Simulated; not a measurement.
# YSb (model cell, started as CsCl type): phonons and vibrational spectra

How does YSb (model cell, started as CsCl type) vibrate, and is this structure a minimum?

Program: an electronic-structure code. Level of theory: DFT PBE, scalar-relativistic, plane waves, PAW. Results are calculated unless marked as measured.

The structure was built from a prototype and need not be the compound's stable phase.

### Step 1. Set-up

Symmetry: Pm-3m, No. 221, cubic system. Conventional cell: a = 3.783 Å, b = 3.783 Å, c = 3.783 Å, α = 90.00°, β = 90.00°, γ = 90.00°. Nearest to Y lie 8 Sb at 3.28 Å. Nearest to Sb lie 8 Y at 3.28 Å. Farther neighbours are not listed.

### Step 2. Bringing the structure to rest

Harmonic phonons are second derivatives at a point where the forces vanish, and they are wanted at zero stress, so atoms and cell are relaxed first.

Contents of input.yaml:

```yaml
crystal:
  lattice:
    - [3.7828, 0.0, 0.0]
    - [0.0, 3.7828, 0.0]
    - [0.0, 0.0, 3.7828]
  atoms:
    - { symbol: "Y", position: [0.0, 0.0, 0.0] }
    - { symbol: Sb, position: [0.5, 0.5, 0.5] }
kpoints:
  mp_grid: { grid: [12, 12, 12] }
hamiltonian:
  xc: pbe
scf:
  occupations: { method: gaussian, width: 0.1 }
output:
  forces: true
  stress: true
  eigenvalues: true
  write_density: true
  write_potential: true
  elf: true
  volumetric_format: npy
relax:
  adjacent_minimum: "off"
  f_tol: 0.005
  max_steps: 80
  cell: { stress_tol: 0.05 }
```

Started as:

```console
dft run input.yaml --threads 4 --pin off --max-ram 7168MiB --backend cpu --events-out ev --progress --plain --runs-dir out
```

Numbers of over 12 decimals in the logs are rounded to 6 here.

The log of the run:

```text
Engine: dft, aarch64-unknown-linux-gnu
Pseudopotentials: kind: paw
Pseudopotential: Y, paw, valence charge 11, recommended cutoff 420 eV (normal), Y.paw
Pseudopotential: Sb, paw, valence charge 15, recommended cutoff 420 eV (normal), Sb.paw
Functional definition: PBE
  parameter kappa = 0.804
  parameter beta = 0.066725
  exchange = pbe_x(kappa = kappa, mu = beta*pi^2/3)
  correlation = pbe_c(beta = beta)
Crystal: 2 atoms, lattice volume = 54.130 Å³
Basis set: ecut = 420 eV, 1021 PW (Γ), exchange–correlation on 54×54×54 points (8 copies of the dense FFT grid, shifted against one another)
Bands: 17, of which v1, the nominal top of the filled ones, is band 13 counted from 1 (12 counted from 0)
Symmetry: 48 space group operations
Space group: Pm-3m (ITA 221), of the structure as read, at distance tolerance 3.8e-5 Å
k-points: 84 of 1728
Non-local potential: Y, projectors of the file, l = 0: 3, l = 1: 2, l = 2: 2, l = 3: 1
Non-local potential: Sb, projectors of the file, l = 0: 2, l = 1: 2, l = 2: 2, l = 3: 2
PAW form: soft (Blöchl's): semilocal exchange-correlation on the pseudo side does not see the compensation charge
PAW one-centre angular grid: Y, 590 points (default); XC on 64 Gauss nodes
PAW one-centre angular grid: Sb, 590 points (default); XC on 64 Gauss nodes
Initial density: superposition of atomic densities (neutral atoms: chi_scale 0, normalization atom), corrected by the library's trained network
Initial wavefunctions: pseudopotential atomic-orbital guess
Functional: x = pbe(κ = 0.804, μ = 0.219515), c = pbe(β = 0.066725)
SCF iter   1: F=—  HF=-10334.830285 eV  |F-HF|=—  |Δ(HF+E_count)|=         —  Δρ=5.74e-3  dr2=3.78e-2  ethr=1.77e-3  ⟨swp⟩=5.7  Hψ=6968  notcnv=0
preconditioner: auto → Kerker (q_TF=auto, 2.414 Å⁻¹)  [metal: Δε(μ)=0.009 eV  Ē_g=6.323 eV  σ=0.100 eV  W_gap=0.05  n_scr=18 (ndim 8)  ℏωp=14.3 eV  f_vac=0.000  D(μ)=1.59/eV (n_scr^D=6)]
SCF iter   2: F=—  HF=-10334.823555 eV  |F-HF|=—  |Δ(HF+E_count)|=   6.73e-3  Δρ=3.03e-3  dr2=9.43e-3  ethr=1.45e-4  ⟨swp⟩=1.1  Hψ=2120  notcnv=0
SCF iter   3: F=—  HF=-10334.822094 eV  |F-HF|=—  |Δ(HF+E_count)|=   1.46e-3  Δρ=6.69e-4  dr2=2.51e-4  ethr=3.63e-5  ⟨swp⟩=2.0  Hψ=1690  notcnv=0
SCF iter   4: F=—  HF=-10334.822106 eV  |F-HF|=—  |Δ(HF+E_count)|=   1.23e-5  Δρ=2.42e-4  dr2=2.48e-5  ethr=9.66e-7  ⟨swp⟩=2.9  Hψ=2301  notcnv=0
SCF iter   5: F=—  HF=-10334.822122 eV  |F-HF|=—  |Δ(HF+E_count)|=   1.65e-5  Δρ=5.21e-5  dr2=1.43e-6  ethr=9.53e-8  ⟨swp⟩=2.3  Hψ=2137  notcnv=0
SCF iter   6: F=-10334.822123 eV  HF=-10334.822123 eV  |F-HF|=2.21e-8  |Δ(HF+E_count)|=   6.53e-7  Δρ=8.61e-6  dr2=2.76e-8  ethr=3.85e-10  ⟨swp⟩=7.3  Hψ=8941  notcnv=0
SCF 1 converged in 6 iterations: F = -10334.822123 eV  dr2 = 2.76e-8
  greatest PAW one-centre occupation: 0.995 electrons in one spin orbital (limit 2), on the Sb atom at site 1 (counted from 0), in its partial waves of l = 2
relax step   1: F+E_penalty+E_count = -10334.82212306 eV  Δ(F+E_penalty+E_count) = +0.000e0 eV  max|allowed force component| = 2.087e-29 eV/Å  Δτ_max = 0.0000 Å  P = +0.999 GPa  Ω = 54.130 Å³  (6 SCF iters, dr2 threshold 1.00e-7 eV, accepted)
Crystal: 2 atoms, lattice volume = 55.409 Å³
Basis set: ecut = 420 eV, 1045 PW (Γ), exchange–correlation on 54×54×54 points (8 copies of the dense FFT grid, shifted against one another)
Initial density: handed on by an earlier stage of this run
Initial wavefunctions: those handed on with the density
iter 1 solved again at ethr=1.01e-5 eV; its pass at ethr=3.10e-3 eV (dr2=2.62e-3 eV) is discarded
SCF iter   1: F=—  HF=-10334.824578 eV  |F-HF|=—  |Δ(HF+E_count)|=         —  Δρ=1.27e-3  dr2=2.73e-3  ethr=1.01e-5  ⟨swp⟩=1.0  Hψ=8563  notcnv=0
preconditioner: auto → Kerker (q_TF=auto, 2.405 Å⁻¹)  [metal: Δε(μ)=0.031 eV  Ē_g=6.153 eV  σ=0.100 eV  W_gap=0.17  n_scr=18 (ndim 8)  ℏωp=14.1 eV  f_vac=0.000  D(μ)=1.69/eV (n_scr^D=18)]
SCF iter   2: F=—  HF=-10334.823998 eV  |F-HF|=—  |Δ(HF+E_count)|=   5.81e-4  Δρ=6.31e-4  dr2=6.22e-4  ethr=1.01e-5  ⟨swp⟩=1.9  Hψ=1522  notcnv=0
SCF iter   3: F=—  HF=-10334.823839 eV  |F-HF|=—  |Δ(HF+E_count)|=   1.59e-4  Δρ=1.19e-4  dr2=5.24e-6  ethr=2.39e-6  ⟨swp⟩=2.0  Hψ=1700  notcnv=0
SCF iter   4: F=—  HF=-10334.823847 eV  |F-HF|=—  |Δ(HF+E_count)|=   7.52e-6  Δρ=4.13e-5  dr2=8.95e-7  ethr=2.01e-8  ⟨swp⟩=2.6  Hψ=2252  notcnv=0
SCF iter   5: F=-10334.823847 eV  HF=-10334.823847 eV  |F-HF|=3.37e-9  |Δ(HF+E_count)|=   2.77e-7  Δρ=9.29e-6  dr2=5.57e-8  ethr=7.69e-10  ⟨swp⟩=9.7  Hψ=9622  notcnv=0
SCF 2 converged in 5 iterations: F = -10334.823847 eV  dr2 = 5.57e-8
relax step   2: F+E_penalty+E_count = -10334.82384684 eV  Δ(F+E_penalty+E_count) = -1.724e-3 eV  max|allowed force component| = 1.578e-30 eV/Å  Δτ_max = 0.0000 Å  P = -0.498 GPa  Ω = 55.409 Å³  energy of the carried Pulay correction = -1.572e-4 eV  (5 SCF iters, dr2 threshold 2.00e-7 eV, accepted)
Crystal: 2 atoms, lattice volume = 54.977 Å³
iter 1 solved again at ethr=7.29e-7 eV; its pass at ethr=3.10e-3 eV (dr2=1.90e-4 eV) is discarded
SCF iter   1: F=—  HF=-10334.824667 eV  |F-HF|=—  |Δ(HF+E_count)|=         —  Δρ=4.24e-4  dr2=2.98e-4  ethr=7.29e-7  ⟨swp⟩=2.0  Hψ=8342  notcnv=0
eigensolver tolerance schedule calibrated: the retry pair's looser diagonalisation under-reported the residual by θ = 0.36 (0.10/decade); ethr = c·dr2/N_el runs at the constant in force after the calibration composes with the one it found (an armed cap, an earlier calibration), c = 1.0e-1
preconditioner: auto → Kerker (q_TF=auto, 2.408 Å⁻¹)  [metal: Δε(μ)=0.020 eV  Ē_g=6.164 eV  σ=0.100 eV  W_gap=0.11  n_scr=18 (ndim 8)  ℏωp=14.2 eV  f_vac=0.000  D(μ)=1.84/eV (n_scr^D=18)]
SCF iter   2: F=—  HF=-10334.824605 eV  |F-HF|=—  |Δ(HF+E_count)|=   6.27e-5  Δρ=2.03e-4  dr2=6.31e-5  ethr=7.29e-7  ⟨swp⟩=2.0  Hψ=1648  notcnv=0
SCF iter   3: F=—  HF=-10334.824591 eV  |F-HF|=—  |Δ(HF+E_count)|=   1.35e-5  Δρ=4.04e-5  dr2=7.54e-7  ethr=2.42e-7  ⟨swp⟩=2.0  Hψ=1691  notcnv=0
SCF iter   4: F=-10334.824591 eV  HF=-10334.824591 eV  |F-HF|=1.99e-8  |Δ(HF+E_count)|=   1.04e-7  Δρ=1.54e-5  dr2=1.20e-7  ethr=7.68e-10  ⟨swp⟩=10.5  Hψ=10399  notcnv=0
SCF 3 converged in 4 iterations: F = -10334.824591 eV  dr2 = 1.20e-7
relax step   3: F+E_penalty+E_count = -10334.82459110 eV  Δ(F+E_penalty+E_count) = -7.443e-4 eV  max|allowed force component| = 3.261e-29 eV/Å  Δτ_max = 0.0000 Å  P = -0.011 GPa  Ω = 54.977 Å³  energy of the carried Pulay correction = -1.045e-4 eV  (4 SCF iters, dr2 threshold 2.00e-7 eV, accepted)
Initial wavefunctions: pseudopotential atomic-orbital guess (no wavefunctions were taken with the density)
iter 1 solved again at ethr=1.83e-7 eV; its pass at ethr=3.10e-3 eV (dr2=4.76e-5 eV) is discarded
SCF iter   1: F=—  HF=-10334.824687 eV  |F-HF|=—  |Δ(HF+E_count)|=         —  Δρ=1.92e-5  dr2=1.30e-7  ethr=1.83e-7  ⟨swp⟩=3.1  Hψ=10776  notcnv=0
preconditioner: auto → Kerker (q_TF=auto, 2.408 Å⁻¹)  [metal: Δε(μ)=0.001 eV  Ē_g=6.167 eV  σ=0.100 eV  W_gap=0.01  n_scr=18 (ndim 8)  ℏωp=14.2 eV  f_vac=0.000  D(μ)=1.81/eV (n_scr^D=18)]
SCF iter   2: F=—  HF=-10334.824691 eV  |F-HF|=—  |Δ(HF+E_count)|=   4.16e-6  Δρ=1.15e-5  dr2=5.44e-8  ethr=4.98e-10  ⟨swp⟩=2.3  Hψ=2440  notcnv=0
SCF iter   3: F=—  HF=-10334.824691 eV  |F-HF|=—  |Δ(HF+E_count)|=   6.45e-8  Δρ=2.08e-6  dr2=2.28e-9  ethr=2.09e-10  ⟨swp⟩=2.0  Hψ=1759  notcnv=0
SCF iter   4: F=—  HF=-10334.824691 eV  |F-HF|=—  |Δ(HF+E_count)|=   1.11e-9  Δρ=6.42e-7  dr2=2.60e-10  ethr=8.75e-12  ⟨swp⟩=2.0  Hψ=2283  notcnv=0
SCF iter   5: F=-10334.824691 eV  HF=-10334.824691 eV  |F-HF|=1.27e-11  |Δ(HF+E_count)|=  7.82e-11  Δρ=1.81e-7  dr2=7.25e-12  ethr=1.00e-12  ⟨swp⟩=4.5  Hψ=6907  notcnv=0
SCF 4 converged in 5 iterations: F = -10334.824691 eV  dr2 = 7.25e-12
relax step   4: F+E_penalty+E_count = -10334.82469131 eV  Δ(F+E_penalty+E_count) = -1.002e-4 eV  max|allowed force component| = 2.419e-29 eV/Å  Δτ_max = 0.0000 Å  P = -0.013 GPa  Ω = 54.977 Å³  stress off target by 1.30e-2 GPa  SCF on the basis re-selected at this cell (its energy is not comparable with the rows above)  (5 SCF iters)
basis re-selected at this cell: Δ(F+E_penalty+E_count) = -1.002e-4 eV, ΔP = -0.002 GPa vs the last step (what re-selecting the basis moved, of the pressure what is left beyond the Pulay correction that the steps carried, after the strain that the cell walked since its last selection, with what the two solves' SCF thresholds leave and, on support functions, any second-order correction that the steps lacked; it is no m [...]
SCF converged after 5 iterations
Free energy (F): -10334.824691 eV
Harris-Foulkes:  -10334.824691 eV  (|F-HF|=1.27e-11)
Internal energy: -10334.815622 eV  (E = F + TS)
E sigma→0 (E₀):  -10334.820157 eV
Entropy (-TS):   -0.009069 eV (-4.534 meV/atom)
Fermi energy:    11.526710 eV
--- Per-component energies (eV) ---
  E_band       = -240.184393
  E_kinetic    = 513.326098
  E_local      = -2053.022315  (includes V_loc(G=0)·N_el)
  E_nonlocal   = 412.782874
  E_hartree    = 866.698260
  E_xc         = -312.747204
  E_vxc        = -296.739104  (∫ρ·V_xc dr)
  E_paw        = -7401.918954  (= ΣΔE_a)
  E_vpaw       = -549.928403  (= ΣTr[D̂ρ^β])
  E_aug_tail   = 0.000002  (compensation charges beyond the density's cutoff)
  E_ewald      = -2359.934382
  E_smearing   = -0.009069  (= −TS)
  E_closure    = -0.000000  (closes the sum)
  Σ components = -10334.824691   (vs F -10334.824691, Δ=0.00e0)
--- Forces (eV/Å), atoms counted from 1 ---
  atom   1  Y     -0.00000000    -0.00000000     0.00000000
  atom   2  Sb    -0.00000000     0.00000000     0.00000000
  max |Σ_I F_I| component: 5.26e-29 eV/Å
--- Stress (GPa, compression-positive) ---
       -0.013010       0.000000       0.000000
        0.000000      -0.013010       0.000000
        0.000000       0.000000      -0.013010
  P = ⅓ Tr σ = -0.0130 GPa (-0.130 kbar)
--- Band table (eV; the first three rows and the last of 84) ---
  k-point 0: bands = [... 9 lower, 0.9664, 10.8800, 10.8800, 11.8769, 11.8769, 11.8769, 14.5836, 14.5836]
  k-point 1: bands = [... 9 lower, 1.0349, 10.4030, 10.9186, 11.7796, 11.7796, 12.0077, 14.5957, 14.7220]
  k-point 2: bands = [... 9 lower, 1.2334, 9.3982, 11.0295, 11.5443, 11.5443, 12.4093, 14.6290, 15.0920]
  k-point 83: bands = [... 9 lower, 4.0861, 7.7533, 7.7533, 7.7533, 14.3082, 14.3082, 14.3082, 16.0434]
--- Relaxed structure (3 steps of the walk, 3 accepted, 1 SCFs on fresh bases) ---
  F+E_penalty+E_count = -10334.82469131 eV   max|allowed force component| = 2.419e-29 eV/Å   (the final SCF, on the basis selected at the relaxed cell)
  cell:  # Å, volume = 54.9768 Å³
    - [3.802417, 0, 0]
    - [0, 3.802417, 0.0]
    - [0, 0.0, 3.802417]
  atoms:
    - { symbol: Y, position: [0, 0, 0] }
    - { symbol: Sb, position: [0.500000, 0.500000, 0.500000] }
```

The job ended after 5.3 s (4 threads of Arm Neoverse V1, shared host; peak memory 0.42 GiB).

Step by step:

```
step  energy less that of the first step (eV)  largest force component (eV/Å)  pressure (GPa)  volume (Å³)
   1                                   0.0000                          0.0000            1.00        54.13
   2                                  -0.0017                          0.0000           -0.50        55.41
   3                                  -0.0025                          0.0000           -0.01        54.98
  4*                                  -0.0026                          0.0000           -0.01        54.98
```

Relaxation steps marked * repeat the geometry before them on a plane-wave basis chosen anew for their cell, so energy and pressure can jump there.

Forces are held to the 48 operations that the run works with; a distortion that breaks them can't arise in this run.

```
conventional cell, symmetrised  before  after  change
                         a (Å)   3.783  3.802  +0.5 %
                         b (Å)   3.783  3.802  +0.5 %
                         c (Å)   3.783  3.802  +0.5 %
              volume (Å³/atom)   27.07  27.49  +1.6 %
```

The relaxed structure:

```
Y Sb
1.0
     3.80242    0.00000    0.00000
     0.00000    3.80242    0.00000
     0.00000    0.00000    3.80242
Y Sb
1 1
Direct
  0.00000 0.00000 0.00000
  0.50000 0.50000 0.50000
```

This step gave:

| Quantity | Value |
| --- | --- |
| pressure | -0.01301 GPa |
| volume per atom | 27.49 Å³ |
| gap on the k-mesh | 0 eV |

Valence density in the ac plane at fractional y = 0.500, with atoms of Sb within 0.2 Å of it. It is the smooth field of the valence electrons, not physical close to the nuclei.

Ten steps, logarithmic in the rise over the least value, from '_' (0 e/Å³) to '@' (21 e/Å³), each cell a mean:
```
____________________________
____________......__________
________......::......______
______....::------::....____
____....::==++**++--::..____
____..::--**%%%%##++--....__
____..::==##@@@@%%**--::..__
____..::--**%%@@%%++--....__
____....--++**##**==::..____
______..::----==--::....____
______......::::::....______
__________..........________
____________________________
____________________________
```
Columns run along a (3.8 Å), rows up along c (3.8 Å). Atoms in or near the plane, at fractional coordinates: Sb at (0.50, 0.50).

ELF in the ac plane at fractional y = 0.500, with atoms of Sb within 0.2 Å of it. It is the smooth field of the valence electrons, not physical close to the nuclei.

Ten even steps from '0' (0.00) to '9' (0.59), each cell a mean:
```
22345555555432
33578877787643
35799877789964
45898655578975
45886422357885
35875200035775
35864100025775
35875100025775
45886311246885
45897654568985
35899876789974
34688888888753
23455555555532
22334433344332
```
Columns run along a (3.8 Å), rows up along c (3.8 Å). Atoms in or near the plane, at fractional coordinates: Sb at (0.50, 0.50).

Electrostatic potential energy in the ac plane at fractional y = 0.500, with atoms of Sb within 0.2 Å of it. With pseudopotentials it is smooth inside the atoms' cores, unlike the true potential.

Ten even steps from '0' (-15 eV) to '9' (14 eV), each cell a mean:
```
99999999999999
99999999999999
99998766678999
99986321247899
99973000014799
99851000002699
99841000001699
99851000002699
99862000003799
99985211136899
99998654578999
99999888899999
99999999999999
99999999999999
```
Columns run along a (3.8 Å; values clipped at the 3rd and 97th percentile), rows up along c (3.8 Å). Atoms in or near the plane, at fractional coordinates: Sb at (0.50, 0.50).

In this step the volume went from 27.07 to 27.49 Å³/atom.

### Step 3. Relaxing to small forces for the phonons

Phonons need a cell at rest on their own settings, so the relaxation is repeated with tight tolerances on forces and stress on the k mesh and occupations of the first response run.

Contents of input.yaml:

```yaml
crystal:
  lattice:
    - [3.8024169167, 0.0, 0.0]
    - [0.0, 3.8024169167, 0.0]
    - [0.0, 0.0, 3.8024169167]
  atoms:
    - { symbol: "Y", position: [0.0, 0.0, 0.0] }
    - { symbol: Sb, position: [0.5, 0.5, 0.5] }
kpoints:
  mp_grid: { grid: [12, 12, 12] }
hamiltonian:
  xc: pbe
scf:
  occupations: { method: methfessel_paxton, width: 0.2 }
output:
  forces: true
  stress: true
  eigenvalues: true
relax:
  adjacent_minimum: "off"
  f_tol: 0.001
  max_steps: 60
  cell: { stress_tol: 0.01 }
```

The log of the run:

```text
[...]
Crystal: 2 atoms, lattice volume = 54.977 Å³
Basis set: ecut = 420 eV, 1045 PW (Γ), exchange–correlation on 54×54×54 points (8 copies of the dense FFT grid, shifted against one another)
Bands: 17, of which v1, the nominal top of the filled ones, is band 13 counted from 1 (12 counted from 0)
Symmetry: 48 space group operations
[...]
k-points: 84 of 1728
[...]
k-point 83: bands = [... 9 lower, 4.0945, 7.7583, 7.7583, 7.7583, 14.3159, 14.3159, 14.3159, 16.0506]
--- Relaxed structure (2 steps of the walk, 2 accepted, 1 SCFs on fresh bases) ---
[...]
cell:  # Å, volume = 54.9514 Å³
    - [3.801832, 0.0, 0]
    - [0, 3.801832, 0.0]
    - [0, 0.0, 3.801832]
  atoms:
    - { symbol: Y, position: [0, 0, 0] }
    - { symbol: Sb, position: [0.500000, 0.500000, 0.500000] }
[key lines of the parts left out:]
SCF converged after 8 iterations
Free energy (F): -10334.820017 eV
Fermi energy:    11.540290 eV
P = ⅓ Tr σ = 0.0095 GPa (0.095 kbar)
```

Elapsed: 4.1 s, on 4 threads; peak memory 0.41 GiB; 15 s of CPU time.

Little changed from the start: no atom moved by 0.005 Å and no cell edge by 0.1 %.

This step gave:

* pressure: 0.009526 GPa
* volume per atom: 27.48 Å³

The forces vanish by symmetry and the pressure is 0.010 GPa, within the tolerances set. The cell now holds 27.48 Å³/atom.

(Part 1 of 3 ends here.)

[Logs are printed without paths, hosts, clocks, repeated set-up lines and the standing remarks that a program may print on its own settings, such as how far it seeks lower states.]

[Hosts, paths, dates, database ids (printed as entryN), source tags and the programs' standing remarks are cut or masked in the printed files.]
